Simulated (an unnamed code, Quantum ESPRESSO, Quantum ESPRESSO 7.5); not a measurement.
## Band edges of honeycomb BAs, 1 layer under strain

Aim: band edges, gap and stiffness of honeycomb BAs, 1 layer under biaxial strain.

Main program and level: Quantum ESPRESSO 7.5; plane-wave DFT, PBE, GBRV ultrasoft pseudopotentials (geometry by the unnamed code with PAW datasets; geometry under PBE).

Most raw output is cut from this account.

## 1. The structure

The cell holds 2 atoms: 1 As and 1 B. Cell: a = 3.390 Å, b = 3.390 Å, c = 15.000 Å, α = 90.0°, β = 90.0°, γ = 120.0°. It derives from BAs. Vacuum lies along c.

This sheet is a model structure: its symmetry is held, and its stability is not tested here.

## 2. Relaxation with the unnamed code

A relaxation in the unnamed code fixes the structure of this slab for the runs on it.

Input file input.yaml:

```yaml
crystal:
  lattice:
    - [3.39, 0.0, 0.0]
    - [-1.695, 2.9358261188, 0.0]
    - [0.0, 0.0, 15.0]
  atoms:
    - { symbol: As, position: [0.6666666667, 0.3333333333, 0.5] }
    - { symbol: B, position: [0.3333333333, 0.6666666667, 0.5] }
kpoints:
  mp_grid: { grid: [12, 12, 1] }
hamiltonian:
  xc: pbe
scf:
  occupations: { method: fermi_dirac, width: 0.05 }
  convergence: { dr2_threshold: 1.0e-08 }
efield:
  axis: 3
  dipole_correction: true
  ramp_position: 0.97
  ramp_width: 0.04
relax:
  f_tol: 0.01
  cell: { fix: [c, alpha, beta] }
output:
  write_potential: true
  write_density: true
  volumetric_format: npy
```

Command:

```console
> dft run input.yaml --threads 2 --pin off --max-ram 4096MiB --backend cpu --events-out ev --progress --plain --runs-dir out
```

Wall time 15 s (2 threads of Intel Xeon Platinum 8259CL at 2.50GHz (Skylake/Cascade Lake), shared host); peak memory 0.48 GiB; 25 s of CPU time.

Relaxation path:

```csv
step,energy less that of the first step (eV),largest force component (eV/Å),pressure (GPa),volume (Å³)
1,0.0000,0.0000,-0.12,149.29
2,-0.0003,0.0000,-0.05,148.98
3,-0.0004,0.0000,0.00,148.77
4*,-0.0003,0.0000,0.00,148.77
```

Relaxation steps marked * repeat the geometry before them on a plane-wave basis chosen anew for their cell, so energy and pressure can jump there.

Forces are held to the 6 operations that the run works with; a distortion that breaks them can't arise in this run.

```csv
cell as run,before,after,change
a (Å),3.390,3.384,-0.2 %
b (Å),3.390,3.384,-0.2 %
```

The relaxed structure:

```cif
data_structure
_symmetry_space_group_name_H-M 'P 1'
_symmetry_Int_Tables_number 1
_cell_length_a 3.3842
_cell_length_b 3.3842
_cell_length_c 15.0000
_cell_angle_alpha 90.000
_cell_angle_beta 90.000
_cell_angle_gamma 120.000
_cell_volume 148.77
loop_
_atom_site_label
_atom_site_type_symbol
_atom_site_fract_x
_atom_site_fract_y
_atom_site_fract_z
_atom_site_occupancy
As1 As 0.66667 0.33333 0.50000 1
B2 B 0.33333 0.66667 0.50000 1
```

Numbers from this step:

* free energy: -5011.3433 eV
* Fermi energy: -1.653 eV
* gap by band count: 0.7585 eV
* symmetry operations: 6
* dipole along the normal: -1.36e-5 e·Å
* vacuum level at the upper face over a Fermi level inside the gap: 4.529 eV
* vacuum level at the lower face over a Fermi level inside the gap: 4.529 eV

## 3. Running the series

Under ESM bc1 levels count from the vacuum, or from the mean of the two vacuum levels where the sheet has a dipole, so band edges at unlike strains can be compared.

Level of this step: plane-wave DFT, PBE, GBRV ultrasoft pseudopotentials (Quantum ESPRESSO 7.5).

Input file run.py:

```python
import json
import numpy as np
from ase import Atoms
from ase.calculators.espresso import Espresso, EspressoProfile

profile = EspressoProfile(command='mpirun -n 2 pw.x -nk 2', pseudo_dir='../pseudo')
pseudopotentials = {'As': 'as_pbe_v1.uspp.F.UPF', 'B': 'b_pbe_v1.4.uspp.F.UPF'}
system = {'ecutwfc': 40, 'ecutrho': 200, 'occupations': 'smearing', 'smearing': 'fd', 'degauss': 0.002}


def calculator(name, kpts, **extra):
    data = dict(control=dict(tprnfor=True, verbosity='high', disk_io='none'),
                system=system | extra,
                electrons=dict(conv_thr=1e-09, mixing_beta=0.4, mixing_mode='plain',
                               electron_maxstep=100))
    return Espresso(profile=profile, directory=name, pseudopotentials=pseudopotentials, kpts=kpts, input_data=data)


def centre(atoms):
    z = atoms.positions[:, 2]
    atoms.positions[:, 2] -= (z.max() + z.min()) / 2  # ESM wants the slab about z = 0
    return atoms

sheet = Atoms(
    ['As', 'B'],
    scaled_positions=[
        [0.6666666667, 0.3333333333, 0.4999998767],
        [0.3333333333, 0.6666666667, 0.5000001233]],
    cell=[
        [3.384183091425, 0.000000000000, 0.000000000000],
        [-1.692091545712, 2.930788528232, 0.000000000000],
        [0.000000000000, 0.000000000000, 15.000000000000]],
    pbc=True)

rows = []
for strain in [-0.03, -0.015, 0.0, 0.015, 0.03]:
    atoms = sheet.copy()
    atoms.set_cell(sheet.cell.array * [[1 + strain], [1 + strain], [1]], scale_atoms=True)
    atoms = centre(atoms)
    atoms.calc = calculator(f's{strain:+.3f}', (12, 12, 1), assume_isolated='esm', esm_bc='bc1', nbnd=8)
    energy = atoms.get_potential_energy()
    levels = np.array([atoms.calc.get_eigenvalues(kpt=i) for i in range(len(atoms.calc.get_ibz_k_points()))])
    top, bottom = levels[:, 3].max(), levels[:, 4].min()
    direct = (levels[:, 4] - levels[:, 3]).min()
    rows.append([strain, energy, top, bottom, direct])
    print(f'strain {strain:+.3f}: E = {energy:.5f} eV, valence top {top:.3f}, conduction bottom {bottom:.3f}, '
          f'gap {bottom - top:.3f}, least direct gap {direct:.3f} eV')

x, energy, top, bottom, direct = np.array(rows).T
area = np.linalg.norm(np.cross(*sheet.cell[:2]))
stiffness = np.polyfit(x, energy, 2)[0] / area * 16.0218  # C11 + C12, heights clamped
print(f'valence and conduction edges move by {np.polyfit(x, top, 1)[0]:.2f} and {np.polyfit(x, bottom, 1)[0]:.2f} eV per unit biaxial strain')
print(f'C11 + C12 with clamped heights: {stiffness:.1f} N/m')
json.dump(dict(rows=rows, stiffness=stiffness), open('result.json', 'w'))
```

Command:

```console
> OMP_NUM_THREADS=1 python run.py
```

Read from the output:

| Quantity | Value |
| --- | --- |
| biaxial stiffness | 165.4 N/m |

Band edge from the vacuum level against biaxial strain:

```csv
biaxial strain (%),valence top (eV),conduction bottom (eV)
-3.00,-4.74,-4.06
-1.50,-4.83,-4.11
0.00,-4.90,-4.15
1.50,-4.97,-4.19
3.00,-5.03,-4.22
```

Table of gap by biaxial strain:

```csv
biaxial strain (%),on the mesh (eV),least direct (eV)
-3.00,0.680,0.680
-1.50,0.719,0.719
0.00,0.753,0.753
1.50,0.782,0.782
3.00,0.806,0.806
```

The energy over the lowest by biaxial strain:

```csv
biaxial strain (%),energy over the lowest (meV)
-3.00,117
-1.50,32.2
0.00,0
1.50,13.8
3.00,67.5
```

## 4. The script: RPBE, GBRV ultrasoft

Level of this step: plane-wave DFT, RPBE, GBRV ultrasoft pseudopotentials made under PBE (Quantum ESPRESSO 7.5). input_dft overrides the functional of the files.

run.py, as its differences from the input of step 3:

```diff
@@ -7,3 +7,3 @@
 pseudopotentials = {'As': 'as_pbe_v1.uspp.F.UPF', 'B': 'b_pbe_v1.4.uspp.F.UPF'}
-system = {'ecutwfc': 40, 'ecutrho': 200, 'occupations': 'smearing', 'smearing': 'fd', 'degauss': 0.002}
+system = {'ecutwfc': 40, 'ecutrho': 200, 'input_dft': 'rpbe', 'occupations': 'smearing', 'smearing': 'fd', 'degauss': 0.002}
```

Command:

```console
> OMP_NUM_THREADS=1 python run.py
```

Read from the output:

```
biaxial stiffness : 166.6 N/m
```

Table of band edge from the vacuum level by biaxial strain:

```csv
biaxial strain (%),valence top (eV),conduction bottom (eV)
-3.00,-4.65,-3.97
-1.50,-4.73,-4.01
0.00,-4.81,-4.05
1.50,-4.88,-4.09
3.00,-4.94,-4.13
```

The gap by biaxial strain:

```csv
biaxial strain (%),on the mesh (eV),least direct (eV)
-3.00,0.681,0.681
-1.50,0.722,0.722
0.00,0.757,0.757
1.50,0.787,0.787
3.00,0.812,0.812
```

Energy over the lowest against biaxial strain:

```csv
biaxial strain (%),energy over the lowest (meV)
-3.00,143
-1.50,45.0
0.00,0
1.50,1.30
3.00,42.9
```

## 5. The arithmetic

Under equal strain ε in the plane, E = A (C11 + C12) ε². From the points at ±1.5 %: d²E/dε² = (32.16 + 13.76 − 2 × 0.00) meV / 0.015² = 204 eV, and 204/(2 × 9.918 Å²) × 16.02 = 165 N/m.

## 6. What came out

| Item | Value |
| --- | --- |
| C11 + C12, heights clamped, PBE, GBRV ultrasoft | 165 N/m |
| gap on the mesh at zero strain, PBE, GBRV ultrasoft | 0.75 eV |
| valence top below the vacuum at zero strain, PBE, GBRV ultrasoft | 4.90 eV |
| shift of the valence top per unit biaxial strain, PBE, GBRV ultrasoft | -4.7 eV |
| shift of the conduction bottom per unit biaxial strain, PBE, GBRV ultrasoft | -2.6 eV |
| C11 + C12, heights clamped, RPBE, GBRV ultrasoft (made under PBE) | 167 N/m |
| gap on the mesh at zero strain, RPBE, GBRV ultrasoft (made under PBE) | 0.76 eV |
| valence top below the vacuum at zero strain, RPBE, GBRV ultrasoft (made under PBE) | 4.81 eV |
| shift of the valence top per unit biaxial strain, RPBE, GBRV ultrasoft (made under PBE) | -4.8 eV |
| shift of the conduction bottom per unit biaxial strain, RPBE, GBRV ultrasoft (made under PBE) | -2.6 eV |

What this shows: The sheet's biaxial stiffness comes to 165 N/m and its gap at zero strain to 0.75 eV (PBE, GBRV ultrasoft). From −3 % to +3 % the gap on the mesh goes from 0.68 to 0.81 eV; it is direct at every strain. Zero strain is the PBE cell; under RPBE the energy is lowest near +0.8 %, so its stiffness is taken away from its own minimum. Semilocal gaps are too small. Spin-orbit coupling is left out; depending on the atoms that carry the levels of interest, it can split and shift them by tens to hundreds of meV.

[Logs are printed without paths, hosts, clocks, repeated set-up lines and the standing remarks that a program may print on its own settings, such as how far it seeks lower states.]

[Hosts, paths, dates, database ids (printed as entryN), source tags and the programs' standing remarks are cut or masked in the printed files.]

[Maps of the electrostatic potential energy from the unnamed code leave out the sawtooth potential of an applied field or a dipole correction, so their vacuum need not be flat; planar profiles and work functions include it.]
